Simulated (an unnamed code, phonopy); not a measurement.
# YC (hypothetical, Fm-3m): a volume series of phonon spectra, part 4 of 4

Wanted: mode Grüneisen parameters of YC (hypothetical) and a free-energy fit over volumes. The crystal structure is hypothetical: it was made by swapping elements on a known structure type.

unnamed code; DFT PBEsol, scalar-relativistic, plane waves, PAW.

So far. Step 14 (A cell at another volume, V/V0 1.05): The run ends at a pressure of -5.90 GPa. Step 15 (Lattice dynamics at this volume, V/V0 1.05): No mode is imaginary beyond numerical noise at the solved wavevectors. The highest zone-centre mode (no LO–TO term) moved by -8.4 % for a volume change of +5.0 %.

### Step 16. How the modes move with volume (continued)

Grüneisen at points, by row:

| point | branch | frequency (cm⁻¹) | mode Grüneisen parameter |
| --- | --- | --- | --- |
| Γ | 4 | 336.1 | 1.68 |
| X | 1 | 131.2 | -1.89 |
| X | 3 | 232.4 | 1.28 |
| X | 4 | 321.8 | 1.79 |
| X | 6 | 391.2 | 0.97 |
| U | 1 | 140.1 | -0.6 |
| U | 2 | 177 | 0.82 |
| U | 3 | 213.2 | 0.89 |
| U | 4 | 296.9 | 1.74 |
| U | 5 | 315.3 | 1.18 |
| U | 6 | 379.8 | 1.31 |
| K | 1 | 140.1 | -0.6 |
| K | 2 | 177 | 0.82 |
| K | 3 | 213.2 | 0.89 |
| K | 4 | 296.9 | 1.74 |
| K | 5 | 315.3 | 1.18 |
| K | 6 | 379.8 | 1.31 |
| L | 1 | 159.9 | 1.9 |
| L | 3 | 209.2 | 1.86 |
| L | 4 | 321.3 | 1.87 |
| L | 6 | 446.3 | 1.22 |
| W | 1 | 152 | 1.57 |
| W | 2 | 193 | 0.38 |
| W | 4 | 246.5 | 0.9 |
| W | 5 | 354.3 | 1.54 |

### Step 17. Quasi-harmonic fit by phonopy

This step gave:

* volume expansion coefficient at 300 K: 22.4 1e-6/K
* isothermal bulk modulus at 300 K: 125.8 GPa
* C_P at 300 K: 22.17 J/mol-atom/K
* Grüneisen parameter at 300 K: 1.241

The energy (each curve on its own zero) by volume; values in meV/atom:

| volume (Å³/atom) | static | F at 0 K | F at 300 K | F at 1300 K |
| --- | --- | --- | --- | --- |
| 15.456 | 6.28 | 8.61 | 10.4 | 21.9 |
| 15.695 | 1.53 | 2.97 | 4.14 | 11.5 |
| 15.934 | 0 | 0.53 | 1.02 | 3.96 |
| 16.173 | 1.45 | 1.06 | 0.81 | -0.92 |
| 16.412 | 5.67 | 4.35 | 3.32 | -3.31 |
| 16.731 | 15.2 | 12.7 | 10.5 | -2.98 |

Phonopy-qha, vinet fit of F(V) at each temperature; no electronic free energy. Qha vinet, by row:

| T (K) | fitted volume (Å³/atom) | alpha_V (1e-6/K) | B_T (GPa) | C_P (J/mol-atom/K) | Grueneisen |
| --- | --- | --- | --- | --- | --- |
| 100 | 16.01 | 9.08 | 129.7 | 10.59 | 1.065 |
| 150 | 16.02 | 14.84 | 128.9 | 15.95 | 1.158 |
| 200 | 16.04 | 18.51 | 127.9 | 19.12 | 1.202 |
| 250 | 16.05 | 20.83 | 126.9 | 21 | 1.225 |
| 300 | 16.07 | 22.4 | 125.8 | 22.17 | 1.241 |
| 350 | 16.09 | 23.55 | 124.6 | 22.95 | 1.253 |
| 400 | 16.11 | 24.45 | 123.5 | 23.5 | 1.263 |
| 450 | 16.13 | 25.21 | 122.3 | 23.9 | 1.272 |
| 500 | 16.15 | 25.87 | 121.2 | 24.21 | 1.28 |
| 550 | 16.17 | 26.47 | 120 | 24.46 | 1.288 |
| 600 | 16.19 | 27.03 | 118.8 | 24.67 | 1.296 |
| 650 | 16.21 | 27.56 | 117.6 | 24.84 | 1.304 |
| 700 | 16.24 | 28.08 | 116.4 | 25 | 1.312 |
| 750 | 16.26 | 28.59 | 115.2 | 25.13 | 1.32 |
| 800 | 16.28 | 29.09 | 114 | 25.26 | 1.328 |
| 850 | 16.31 | 29.59 | 112.8 | 25.38 | 1.336 |
| 900 | 16.33 | 30.1 | 111.7 | 25.49 | 1.344 |
| 950 | 16.36 | 30.61 | 110.4 | 25.6 | 1.352 |
| 1000 | 16.38 | 31.13 | 109.2 | 25.71 | 1.36 |
| 1050 | 16.41 | 31.65 | 108 | 25.81 | 1.368 |
| 1100 | 16.43 | 32.19 | 106.8 | 25.92 | 1.377 |
| 1150 | 16.46 | 32.73 | 105.6 | 26.02 | 1.385 |
| 1200 | 16.49 | 33.29 | 104.4 | 26.13 | 1.394 |
| 1250 | 16.51 | 33.86 | 103.2 | 26.24 | 1.403 |

Table of volume expansion coefficient, phonopy-qha, Vinet by temperature:

temperature (K), volume expansion coefficient, phonopy-qha, Vinet (1e-6/K) and a bar from the least value:
```
       75        5.5 
      100        9.1 ####
      150       14.8 ##########
      175       16.9 ############
      200       18.5 ##############
      225       19.8 ###############
      275       21.7 #################
      300       22.4 ##################
      325       23.0 ##################
      375       24.0 ###################
      400       24.4 ####################
      425       24.9 ####################
      475       25.6 #####################
      500       25.9 #####################
      525       26.2 ######################
      550       26.5 ######################
      600       27.0 #######################
      625       27.3 #######################
      650       27.6 #######################
      700       28.1 ########################
      725       28.3 ########################
      750       28.6 ########################
      800       29.1 #########################
      825       29.3 #########################
      850       29.6 #########################
      875       29.9 #########################
      925       30.4 ##########################
      950       30.6 ##########################
      975       30.9 ###########################
     1025       31.4 ###########################
     1050       31.6 ###########################
     1075       31.9 ############################
     1125       32.5 ############################
     1150       32.7 #############################
     1175       33.0 #############################
     1200       33.3 #############################
     1250       33.9 ##############################
     1275       34.1 ##############################
```

The fit gives a volume expansion of 22.4 × 10⁻⁶/K at 300 K.

### Step 18. What came out

| Quantity | Value |
| --- | --- |
| volume expansion coefficient at 300 K | 22.4 1e-6/K |
| isothermal bulk modulus at 300 K | 125.8 GPa |
| C_P at 300 K | 22.17 J/mol-atom/K |
| Grüneisen parameter at 300 K | 1.241 |
| mean mode Grüneisen parameter at 300 K | 1.19 |

What this shows: Near room temperature YC (hypothetical) expands by 22.4 × 10⁻⁶/K in volume by PBEsol, with C_P = 22.2 J/(mol K) per mole of atoms and B_T = 126 GPa. C_P at room temperature is 89 % of the classical 3R an atom, so the stiffest modes are still partly frozen out. The fit leaves out the electrons' free energy, which adds to C_P and to the expansion of a metal at high temperature. The heat-capacity-weighted Grüneisen parameter goes from 0.784 at 50 K to 1.21 at 800 K; 6 % of the modes stiffen on expansion. Weighting γ by the density of states and each mode's heat capacity at 300 K, modes below 150 cm⁻¹ give about 9 % of the sum of γC that drives the expansion, those up to 300 cm⁻¹ 50 % and the rest 42 %. Among the labelled points γ is largest for branch 1 at L (160 cm⁻¹, 1.9) and most negative for branch 1 at X (131 cm⁻¹, -1.9). The PAW files were made for PBE and are used here under another functional, for which the program regenerates the frozen cores.

Wall times in the study that this comes from, which may hold more runs than are used here (unnamed code, PBEsol, YC, 2 atoms, cutoff 420 eV), all on 4 threads of Arm Neoverse V2, shared host:

| run | k-mesh | q-mesh | runs | wall time |
| --- | --- | --- | --- | --- |
| SCF | 6×6×6 | – | 1 | 0.3 s |
| cell relaxation | 14×14×14 | – | 1 | 3 s |
| cell relaxation | 16×16×16 | – | 1 | 1.6 s |
| DFPT phonons | 16×16×16 | 4×4×4 | 6 | 3.6 to 4.7 min each |
| SCF | 16×16×16 | – | 5 | 0.73 to 0.94 s each |

[Logs are printed without paths, hosts, clocks, repeated set-up lines and the standing remarks that a program may print on its own settings, such as how far it seeks lower states.]

[Hosts, paths, dates, database ids (printed as entryN), source tags and the programs' standing remarks are cut or masked in the printed files.]

[A step with changed settings may run another functional than the one named; its input shows which.]

[Of the runs on displaced cells, only some may be shown.]
